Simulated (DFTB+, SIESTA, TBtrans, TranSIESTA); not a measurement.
# DFTB without charge response against a PBE, DZP reference: atomic chains with a guest or a stretched bond

How far does the conductance move between the reference level (PBE, DZP, open boundaries) and DFTB without charge response?

How it was computed: SIESTA 5.4.2 with TranSIESTA and TBtrans: numerical atomic orbitals, PseudoDojo norm-conserving files converted to PSML, energy shift 0.01 Ry unless named, half-infinite leads by self-energies, 300 K. The conductance is the thermal mean of T(E) in units of G0 = 2e²/h for one cell. Reference: PBE, DZP, open boundaries. Compared level: DFTB+ 25.1 with libNEGF, the non-self-consistent set shipped with CP2K. Both levels of a row ran on one geometry, relaxed or as built as listed.

The runs side by side:

| row | junction | relaxed | channels of the lead, reference | G (G0), reference | G (G0), DFTB without charge response | ratio | r.m.s. difference of T(E), ±0.6 eV | core-min, reference |
| --- | --- | --- | --- | --- | --- | --- | --- | --- |
| 1 | C chain with one N atom in line | no | 2.00 | 1.85 | 1.90 | 1.03 | 0.048 | 2.4 |
| 2 | N2 in line between two C chains | yes | 2.00 | 1.82 | 1.92 | 1.05 | 0.099 | 1.1 |
| 3 | C chain with one O atom in line | yes | 2.00 | 1.20 | 1.53 | 1.27 | 0.32 | 1.8 |
| 4 | CO in line between two C chains | yes | 2.00 | 1.19 | 1.49 | 1.26 | 0.31 | 1.5 |
| 5 | C chain with one bond drawn out by 0.8 Å | no | 2.00 | 0.494 | 0.181 | 0.366 | 0.31 | 1.6 |
| 6 | H2 in line between two C chains | yes | 2.00 | 0.0868 | 0.00204 | 0.0235 | 0.085 | 1.8 |

**Answer.** 2 of the 6 junctions come within 10 % of PBE with DZP, and 4 within a factor of 2. The geometric mean of the ratios, exp of the mean of their logarithms, is exp(−0.702) = 0.496; ratios over 1.02: 4, under 0.98: 2; without the row that departs most the mean is 0.912. The largest departure in the logarithm is row 6 (H2 in line between two C chains), a ratio of 0.0235.

**Limits.** DZP is a reference here, not the truth: the basis is incomplete, most of all across vacuum, semilocal functionals misplace levels, and spin-orbit coupling is left out. No row is spin-polarised. Lone O2, N, B, C or O guests can be open-shell. Times come from shared hosts. Of the 420 sessions of this class, the number left out whole is 136, for an early edition of the runs, faulty files, no convergence, a gapped lead or one at a band edge, G over 15 % from T(E_F), a Fermi level near vacuum, forces over 9 eV/Å or a relaxation far from its end, over 0.1 electron out of balance, couplings past the next layer or a poor join to the electrodes, a rerun that disagreed, or no guest. 63 sessions, partly the same, have records that are kept apart from joined tables.

Wall times in the study that this comes from, which may hold more runs than are used here, on shared hosts:

| program | run | level | formula | atoms | k-mesh | basis | transverse mesh | hardware | runs | wall time |
| --- | --- | --- | --- | --- | --- | --- | --- | --- | --- | --- |
| SIESTA | SCF | PBE | C | 6 | 1×1×2 | DZP | 1×1 | 1 thread of Intel Xeon Platinum 8259CL at 2.50GHz (Skylake/Cascade Lake) | 1 | 18 s |
| TranSIESTA | SCF | PBE | C16N | 17 | 1×1×2 | DZP | 1×1 | 1 thread of Intel Xeon Platinum 8259CL at 2.50GHz (Skylake/Cascade Lake) | 1 | 1.9 min |
| TBtrans | transmission | PBE | C16N | 17 | 1×1×2 | DZP | 1×1 | 1 thread of Intel Xeon Platinum 8259CL at 2.50GHz (Skylake/Cascade Lake) | 1 | 13 s |
| SIESTA | relaxation | PBE | C8N | 18 | 1×1×4 | DZP | – | 1 thread of Intel Xeon Platinum 8559C (Emerald Rapids) | 1 | 3.4 min |
| SIESTA | SCF | PBE | C | 6 | 1×1×2 | DZP | 1×1 | 1 thread of Intel Xeon Platinum 8559C (Emerald Rapids) | 1 | 11 s |
| TranSIESTA | SCF | PBE | C8N | 18 | 1×1×2 | DZP | 1×1 | 1 thread of Intel Xeon Platinum 8559C (Emerald Rapids) | 1 | 51 s |
| TBtrans | transmission | PBE | C8N | 18 | 1×1×2 | DZP | 1×1 | 1 thread of Intel Xeon Platinum 8559C (Emerald Rapids) | 1 | 7.2 s |
| SIESTA | relaxation | PBE | C16O; HC8 | 17 to 18 | 1×1×5 | DZP | – | 1 thread of Intel Xeon at 2.70GHz | 2 | 3.9 to 8.2 min each |
| SIESTA | SCF | PBE | C | 6 | 1×1×2 | DZP | 1×1 | 1 thread of Intel Xeon at 2.70GHz | 3 | 11 to 12 s each |
| TranSIESTA | SCF | PBE | C16O; C; HC8 | 16 to 18 | 1×1×2 | DZP | 1×1 | 1 thread of Intel Xeon at 2.70GHz | 3 | 74 to 85 s each |
| TBtrans | transmission | PBE | C16O; C; HC8 | 16 to 18 | 1×1×2 | DZP | 1×1 | 1 thread of Intel Xeon at 2.70GHz | 3 | 11 to 14 s each |
| SIESTA | relaxation | PBE | C17O | 18 | 1×1×4 | DZP | – | 2 MPI ranks of Intel Xeon Platinum 8375C at 2.90GHz (Ice Lake) | 1 | 3 min |
| SIESTA | SCF | PBE | C | 6 | 1×1×2 | DZP | 1×1 | 2 MPI ranks of Intel Xeon Platinum 8375C at 2.90GHz (Ice Lake) | 1 | 6 s |
| TranSIESTA | SCF | PBE | C17O | 18 | 1×1×2 | DZP | 1×1 | 2 MPI ranks of Intel Xeon Platinum 8375C at 2.90GHz (Ice Lake) | 1 | 33 s |
| TBtrans | transmission | PBE | C17O | 18 | 1×1×2 | DZP | 1×1 | 2 MPI ranks of Intel Xeon Platinum 8375C at 2.90GHz (Ice Lake) | 1 | 5.2 s |

Each time is that of one step. Some steps read the files of earlier runs, which need not all be listed here.
